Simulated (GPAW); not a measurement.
## STM contrast on 1T-NiI2 monolayer

What would a tunnelling microscope show on 1T-NiI2 monolayer?

Calculated with GPAW 26.7.0; GPAW, PAW setups; layer in a repeated cell with vacuum, relaxation of atoms and in-plane cell, in the first sound run; inputs show where later runs differ.

Report form: the programs' logs are mostly left out.

**1. The starting structure**

The cell holds 3 atoms: 2 I and 1 Ni. Cell: a = 3.970 Å, b = 3.970 Å, c = 18.403 Å, α = 90.0°, β = 90.0°, γ = 120.0°. Vacuum lies along c.

**2. Relaxing the atoms**

Forces are removed first; all later runs use this geometry.

run.py

```python
import json
import numpy as np
from ase import Atoms
from ase.filters import FrechetCellFilter
from ase.optimize import BFGS
from gpaw import GPAW, PW

slab = Atoms(
    ['I', 'Ni', 'I'],
    positions=[
        [1.98500, 1.14604, 8.00000],
        [0.00000, 0.00000, 9.20171],
        [-0.00000, 2.29208, 10.40342]],
    cell=[[3.97, 0.0, 0.0], [-1.985, 3.43812, 0.0], [0.0, 0.0, 18.4034]],
    pbc=[True, True, True],
    magmoms=[0.0, 2.0, 0.0])

slab.calc = GPAW(mode=PW(600), xc='PBE', kpts={'size': (9, 9, 1), 'gamma': True},
                 occupations={'name': 'fermi-dirac', 'width': 0.05}, nbands='160%',
                 convergence={'density': 1e-05}, maxiter=200,
                 symmetry={'tolerance': 1e-3}, txt='slab.txt')
result = {}
# The in-plane cell is free; stress needs a cell that repeats along all three vectors
path = []
opt = BFGS(FrechetCellFilter(slab, mask=[1, 1, 0, 0, 0, 1]), maxstep=0.2)
opt.attach(lambda: path.append((slab.get_potential_energy(), slab.positions.tolist(), slab.get_forces().tolist())))
result['relaxed'] = bool(opt.run(fmax=0.02, steps=45))
result['path'] = path
result['cell'] = slab.cell.tolist()
print('in-plane lattice', slab.cell.cellpar().round(4)[[0, 1, 5]])
energy = slab.get_potential_energy()
fermi = slab.calc.get_fermi_level()
v = slab.calc.get_electrostatic_potential().mean((0, 1)) - fermi
n = slab.calc.get_pseudo_density().mean((0, 1))
L = slab.cell[2, 2]
z = np.arange(len(v)) * L / len(v)
low, high = slab.positions[:, 2].min(), slab.positions[:, 2].max()
below, above = np.interp([low - 5.8, high + 5.8], z, v)
slopes = [np.interp(x, z, np.gradient(v, z)) for x in (low - 5.8, high + 5.8)]
eps = np.array([[slab.calc.get_eigenvalues(k, s) for k in range(len(slab.calc.get_ibz_k_points()))]
                for s in range(slab.calc.get_number_of_spins())]) - fermi
top, bottom = eps[eps < 0].max(), eps[eps > 0].min()
dipole = slab.get_dipole_moment()[2]
print(f'energy {energy:.4f} eV, Fermi level {fermi:.4f} eV, dipole {dipole:.5f} e A')
print(f'potential 5.8 A off the faces, from the Fermi level: lower {below:.4f} eV, upper {above:.4f} eV')
print(f'slope of the potential there: lower {slopes[0]:.5f}, upper {slopes[1]:.5f} eV/A')
print(f'nearest levels on the mesh: {top:.4f} and {bottom:.4f} eV')
print('magnetic moment', round(slab.get_magnetic_moment(), 3))
result.update(energy=energy, fermi=fermi, dipole=dipole, below=below, above=above, slopes=slopes, edges=[top, bottom],
              z=z.tolist(), v=v.tolist(), n=n.tolist(), positions=slab.positions.tolist(),
              forces=slab.get_forces(apply_constraint=False).tolist(), moments=slab.get_magnetic_moments().tolist())
json.dump(result, open('result.json', 'w'))
```

Command:

```bash
$ OMP_NUM_THREADS=1 OPENBLAS_NUM_THREADS=1 python run.py
```

Run time: 20 min. Hardware: 1 thread of Intel Xeon 6975P-C (Granite Rapids), shared host; peak memory 0.79 GiB.

This step gave:

```
dipole along the normal                    : 4.08e-4 e·Å
levels nearest the Fermi level on the mesh : -0.1809, 0.2484 eV from the Fermi level
site moments                               : 0.1983, 1.287, 0.1983 μB
sum of the site moments                    : 1.684 μB
```

The electrostatic potential energy of an electron (without an applied field's), less the Fermi level, planar mean by z:

| z (Å) | electrostatic potential energy of an electron (without an applied field's), less the Fermi level, planar mean (eV) |
| --- | --- |
| 0 | 5.08 |
| 1 | 5.08 |
| 2 | 5.08 |
| 3 | 5.08 |
| 4 | 5.08 |
| 5 | 5.06 |
| 6 | 4.66 |
| 7 | -2.13 |
| 8 | -11.8 |
| 9 | -5.17 |
| 10 | -3.95 |
| 11 | -12.0 |
| 12 | 3.73 |
| 13 | 5.01 |
| 14 | 5.08 |
| 15 | 5.08 |
| 16 | 5.08 |
| 17 | 5.08 |
| 18 | 5.08 |

Pseudo valence density, planar mean against z:

| z (Å) | pseudo valence density, planar mean (e/Å³) |
| --- | --- |
| 0.00 | 0 |
| 0.53 | 0 |
| 1.05 | 0 |
| 1.40 | 0 |
| 1.93 | 0 |
| 2.45 | 0 |
| 2.98 | 3.1e-6 |
| 3.51 | 1.4e-5 |
| 3.86 | 3.9e-5 |
| 4.38 | 1.8e-4 |
| 4.91 | 8.1e-4 |
| 5.43 | 0.00373 |
| 5.96 | 0.0175 |
| 6.49 | 0.0773 |
| 6.84 | 0.181 |
| 7.36 | 0.248 |
| 7.89 | 0.214 |
| 8.41 | 0.336 |
| 8.94 | 1.04 |
| 9.29 | 1.50 |
| 9.82 | 0.371 |
| 10.34 | 0.307 |
| 10.87 | 0.169 |
| 11.39 | 0.245 |
| 11.74 | 0.121 |
| 12.27 | 0.0291 |
| 12.79 | 0.00624 |
| 13.32 | 0.00134 |
| 13.85 | 2.9e-4 |
| 14.37 | 6.4e-5 |
| 14.72 | 2.3e-5 |
| 15.25 | 5.3e-6 |
| 15.77 | 0 |
| 16.30 | 0 |
| 16.83 | 0 |
| 17.18 | 0 |
| 17.70 | 0 |
| 18.23 | 0 |

Site moment by atom:

| atom | site moment (μB) |
| --- | --- |
| I1 | 0.20 |
| Ni2 | 1.29 |
| I3 | 0.20 |

The relaxation lowered the energy of the cell by 0.819 eV (energies extrapolated to zero smearing; the optimiser's log prints free energies). The largest force left on a free atom is 0.0092 eV/Å.

**3. Plane waves, PBE**

With the geometry fixed, the planar mean of the potential gives the vacuum level on each side.

This step: GPAW, PAW setups; slab in vacuum (GPAW 26.7.0).

The cell differs from the one that the last finished run ended in (c 18.403 → 19.033 Å).

run.py

```python
import json
import numpy as np
from ase import Atoms
from ase.dft.stm import STM
from gpaw import GPAW, PW

slab = Atoms(
    ['I', 'Ni', 'I'],
    positions=[
        [1.98494, 1.14601, 8.00000],
        [-0.00000, 0.00000, 9.51644],
        [0.00000, 2.29201, 11.03289]],
    cell=[[3.96988, -0.0, 0.0], [-1.98494, 3.43802, 0.0], [0.0, 0.0, 19.0329]],
    pbc=[True, True, False],
    magmoms=[0.0, 2.0, 0.0])

slab.calc = GPAW(mode=PW(400), xc='PBE', kpts={'size': (9, 9, 1), 'gamma': True},
                 occupations={'name': 'fermi-dirac', 'width': 0.05}, nbands='160%',
                 convergence={'density': 1e-05}, maxiter=200,
                 poissonsolver={'dipolelayer': 'xy'},
                 symmetry={'tolerance': 1e-3}, txt='slab.txt')
result = {}
energy = slab.get_potential_energy()
fermi = slab.calc.get_fermi_level()
v = slab.calc.get_electrostatic_potential().mean((0, 1)) - fermi
n = slab.calc.get_pseudo_density().mean((0, 1))
L = slab.cell[2, 2]
z = np.arange(len(v)) * L / len(v)
low, high = slab.positions[:, 2].min(), slab.positions[:, 2].max()
below, above = np.interp([low - 5.8, high + 5.8], z, v)
slopes = [np.interp(x, z, np.gradient(v, z)) for x in (low - 5.8, high + 5.8)]
eps = np.array([[slab.calc.get_eigenvalues(k, s) for k in range(len(slab.calc.get_ibz_k_points()))]
                for s in range(slab.calc.get_number_of_spins())]) - fermi
top, bottom = eps[eps < 0].max(), eps[eps > 0].min()
dipole = slab.get_dipole_moment()[2]
print(f'energy {energy:.4f} eV, Fermi level {fermi:.4f} eV, dipole {dipole:.5f} e A')
print(f'potential 5.8 A off the faces, from the Fermi level: lower {below:.4f} eV, upper {above:.4f} eV')
print(f'slope of the potential there: lower {slopes[0]:.5f}, upper {slopes[1]:.5f} eV/A')
print(f'nearest levels on the mesh: {top:.4f} and {bottom:.4f} eV')
print('magnetic moment', round(slab.get_magnetic_moment(), 3))
result.update(energy=energy, fermi=fermi, dipole=dipole, below=below, above=above, slopes=slopes, edges=[top, bottom],
              z=z.tolist(), v=v.tolist(), n=n.tolist(), positions=slab.positions.tolist(),
              forces=slab.get_forces(apply_constraint=False).tolist(), moments=slab.get_magnetic_moments().tolist())

# Images need the states of the whole zone, up to time reversal
slab.calc = slab.calc.fixed_density(symmetry={'point_group': False}, txt='states.txt', nbands='220%',
                                    convergence={'bands': 'CBM+0.8'})
stm = STM(slab)
result['stm'] = []
for bias in [-0.5, 0.5]:
    height = high + 3.0
    current = stm.get_averaged_current(bias, height)
    x, y, h = stm.scan(bias, current)
    i, f = divmod(height / L * stm.ldos.shape[2], 1)
    I = abs((1 - f) * stm.ldos[:, :, int(i)] + f * stm.ldos[:, :, int(i) + 1])
    print(f'bias {bias} V: mean current at 3.0 A {current:.4e}, corrugation {np.ptp(h):.4f} A')
    result['stm'].append(dict(bias=bias, current=current, h=(h - high).tolist(), I=I.tolist()))
json.dump(result, open('result.json', 'w'))
```

It took 3.6 min on 1 thread; peak memory 0.57 GiB.

Numbers from this step:

| Item | Value |
| --- | --- |
| dipole along the normal | 7.91e-6 e·Å |
| levels nearest the Fermi level on the mesh | -0.1812, 0.2487 eV from the Fermi level |
| upper work function | 5.083 eV |
| lower work function | 5.081 eV |
| site moments | 0.1982, 1.287, 0.1982 μB |
| corrugation 0.5 | 0.3275 Å |
| upper ionisation energy | 5.264 eV |

Table of electrostatic potential energy of an electron (without an applied field's), less the Fermi level, planar mean by z:

| z (Å) | electrostatic potential energy of an electron (without an applied field's), less the Fermi level, planar mean (eV) |
| --- | --- |
| 0.0 | 5.08 |
| 0.5 | 5.08 |
| 1.0 | 5.08 |
| 1.5 | 5.08 |
| 2.0 | 5.08 |
| 2.5 | 5.08 |
| 3.0 | 5.08 |
| 3.5 | 5.08 |
| 4.0 | 5.08 |
| 4.5 | 5.08 |
| 5.0 | 5.07 |
| 5.5 | 5.04 |
| 6.0 | 4.91 |
| 6.5 | 4.36 |
| 7.0 | 2.02 |
| 7.5 | -6.25 |
| 8.0 | -16.2 |
| 8.5 | -7.52 |
| 9.0 | -3.08 |
| 9.5 | -5.94 |
| 10.0 | -3.24 |
| 10.5 | -6.83 |
| 11.0 | -16.3 |
| 11.5 | -7.11 |
| 12.0 | 1.71 |
| 12.5 | 4.29 |
| 13.0 | 4.90 |
| 13.5 | 5.04 |
| 14.0 | 5.07 |
| 14.5 | 5.08 |
| 15.0 | 5.08 |
| 15.5 | 5.08 |
| 16.0 | 5.08 |
| 16.5 | 5.08 |
| 17.0 | 5.08 |
| 17.5 | 5.08 |
| 18.0 | 5.08 |
| 18.5 | 5.08 |

The pseudo valence density, planar mean oscillates, so the rows of the table below give means over windows of 1 Å about each position, cut where the curve ends. Its maxima inside the range that stand out by 2 % of the span (Å: e/Å³): 7.6: 0.268, 9.5: 1.58, 11.4: 0.268. Its minima: 8.0: 0.144, 11.0: 0.144.

The pseudo valence density, planar mean by z; means over each step:

| z (Å) | pseudo valence density, planar mean (e/Å³) |
| --- | --- |
| 4 | 3.5e-5 |
| 5 | 6.1e-4 |
| 6 | 0.0117 |
| 7 | 0.143 |
| 8 | 0.227 |
| 9 | 0.695 |
| 10 | 0.729 |
| 11 | 0.229 |
| 12 | 0.150 |
| 13 | 0.0126 |
| 14 | 6.9e-4 |
| 15 | 3.9e-5 |

Tip height over the top atom over a1 and a2. Sample bias 0.5 V, constant current at the mean current 3.0 Å over the top atom.

Ten even steps from '0' (2.81 Å) to '9' (3.14 Å):
```
00123567777776532100
01235678888876532100
12356788888876532111
23567889998876532212
45678999999876543223
56788999998876543234
67789999998776543345
67889999988765543455
77889999887765444456
77888988877655444556
77788887776554444556
67777777665544444556
66666666555444444555
55555555544444444455
43333444444444444444
22222333344444443333
11112223445555443222
00011234555555543211
00012345566665543210
00012456677766542100
```
Columns: a1 from 0 to 0.95; rows upwards: a2 from 0 to 0.95.

Local density of states summed over the bias window over a1 and a2. Sample bias 0.5 V, constant height 3.0 Å over the top atom.

Values in units of 1e-5 arbitrary, 12 rows by 16 columns, each cell a mean:
```
3.3 3.5 3.9 4.3 4.8 5.2 5.6 5.8 5.7 5.5 5.1 4.7 4.2 3.8 3.5 3.3
3.7 4.0 4.4 5.0 5.6 6.0 6.2 6.3 6.1 5.7 5.2 4.7 4.1 3.8 3.6 3.5
4.2 4.6 5.1 5.7 6.3 6.5 6.6 6.6 6.3 5.8 5.2 4.7 4.2 3.9 3.8 3.9
4.8 5.2 5.8 6.3 6.7 6.8 6.8 6.6 6.1 5.6 5.1 4.6 4.2 4.0 4.1 4.3
5.2 5.6 6.1 6.4 6.7 6.7 6.6 6.3 5.8 5.3 4.9 4.6 4.3 4.2 4.4 4.7
5.3 5.7 6.1 6.3 6.4 6.3 6.1 5.8 5.4 5.0 4.7 4.4 4.3 4.4 4.6 4.9
5.2 5.4 5.6 5.8 5.8 5.6 5.4 5.2 4.9 4.6 4.4 4.3 4.3 4.5 4.7 4.9
4.9 4.9 5.0 5.0 5.0 4.9 4.8 4.7 4.5 4.4 4.4 4.4 4.4 4.4 4.6 4.8
4.4 4.4 4.3 4.4 4.4 4.4 4.4 4.4 4.3 4.3 4.4 4.3 4.3 4.3 4.4 4.4
3.8 3.7 3.8 3.8 3.9 4.0 4.2 4.3 4.4 4.5 4.5 4.4 4.3 4.1 4.0 3.9
3.4 3.4 3.5 3.6 3.9 4.2 4.4 4.7 4.8 4.8 4.7 4.6 4.2 4.0 3.7 3.5
3.2 3.3 3.5 3.8 4.2 4.6 4.9 5.1 5.2 5.1 4.9 4.6 4.2 3.9 3.5 3.3
```
Columns: a1 from 0 to 0.95; rows upwards: a2 from 0 to 0.95.

The layer is gapped, so the Fermi level lies somewhere inside the gap, set by smearing and numerics, and these work functions are no property of the material; the band edges below the vacuum level are. The potential is flat to 4.7e-5 eV/Å where it is read, so the vacuum is wide enough. At -0.5 V the search found no usable constant-current contour near the set height, so the printed corrugation is no image; it is left out.

**4. A changed run**

One more run, with changed settings.

Edit run.py of step 3 so:

```diff
@@ -3,4 +3,4 @@
 from ase import Atoms
-from ase.dft.stm import STM
 from gpaw import GPAW, PW
+from gpaw.external import ConstantElectricField
 
@@ -18,4 +18,5 @@
                  occupations={'name': 'fermi-dirac', 'width': 0.05}, nbands='160%',
-                 convergence={'density': 1e-05}, maxiter=200,
+                 convergence={'density': 1e-05}, maxiter=50,
                  poissonsolver={'dipolelayer': 'xy'},
+                 external=ConstantElectricField(3.0, [0, 0, 1]),
                  symmetry={'tolerance': 1e-3}, txt='slab.txt')
@@ -43,16 +44,2 @@
               forces=slab.get_forces(apply_constraint=False).tolist(), moments=slab.get_magnetic_moments().tolist())
-
-# Images need the states of the whole zone, up to time reversal
-slab.calc = slab.calc.fixed_density(symmetry={'point_group': False}, txt='states.txt', nbands='220%',
-                                    convergence={'bands': 'CBM+0.8'})
-stm = STM(slab)
-result['stm'] = []
-for bias in [-0.5, 0.5]:
-    height = high + 3.0
-    current = stm.get_averaged_current(bias, height)
-    x, y, h = stm.scan(bias, current)
-    i, f = divmod(height / L * stm.ldos.shape[2], 1)
-    I = abs((1 - f) * stm.ldos[:, :, int(i)] + f * stm.ldos[:, :, int(i) + 1])
-    print(f'bias {bias} V: mean current at 3.0 A {current:.4e}, corrugation {np.ptp(h):.4f} A')
-    result['stm'].append(dict(bias=bias, current=current, h=(h - high).tolist(), I=I.tolist()))
 json.dump(result, open('result.json', 'w'))
```

Run time: 8.1 min. Hardware: 1 thread; peak memory 0.41 GiB.

The run finished. A setting was moved off its sound value on purpose, so it serves as a test and not as the result.

The fault put into the input: a field far too strong (field = 3.0).

The two runs compared:

| quantity | this run | sound run | difference |
| --- | --- | --- | --- |
| dipole along the normal (e·Å) | 2.1180 | 7.912e-6 | 2.12 |
| sum of the site moments (μB) | 1.5380 | 1.6839 | -0.146 |

The two runs differ clearly in the dipole along the normal: 2.12 e·Å against 7.9e-6 e·Å.

**5. What came out**

| Quantity | Value |
| --- | --- |
| work function, both faces (Fermi level placed in the gap by the smearing) | 5.08 eV |
| ionisation energy from the upper face (highest filled level on the mesh) | 5.26 eV |
| electron affinity from the upper face (lowest empty Kohn-Sham level on the mesh) | 4.83 eV |
| dipole along the normal | 7.9e-6 e Å, near the numerical noise |
| corrugation at 0.5 V | 0.328 Å |

What this shows: At 0.5 V the tip height varies by 0.33 Å over the cell. Negative sample bias images filled states, positive bias empty ones. The levels nearest the Fermi level on the mesh lie 0.430 eV apart, so the slab is gapped there: the smearing puts the Fermi level inside the gap, and from either face the ionisation energy is the work function plus 0.18 eV. Both are Kohn-Sham levels on the mesh, and semilocal gaps are too small, so the affinity tends to come out too large and the ionisation energy too small. The images are of Tersoff-Hamann type: an s-wave tip, no tip-sample forces, heights closer than in a microscope. With elements this heavy, spin-orbit coupling can move band edges by tenths of an eV. Biases count from a Fermi level whose place in the gap is arbitrary, so only their reach past the band edges has a meaning. One magnetic start was tried; another order may lie lower. The layer's cell and atoms come from the relaxation; spin-orbit coupling and temperature are left out.

[Logs are printed without paths, hosts, clocks, repeated set-up lines and the standing remarks that a program may print on its own settings, such as how far it seeks lower states.]

[Hosts, paths, dates, database ids (printed as entryN), source tags and the programs' standing remarks are cut or masked in the printed files.]
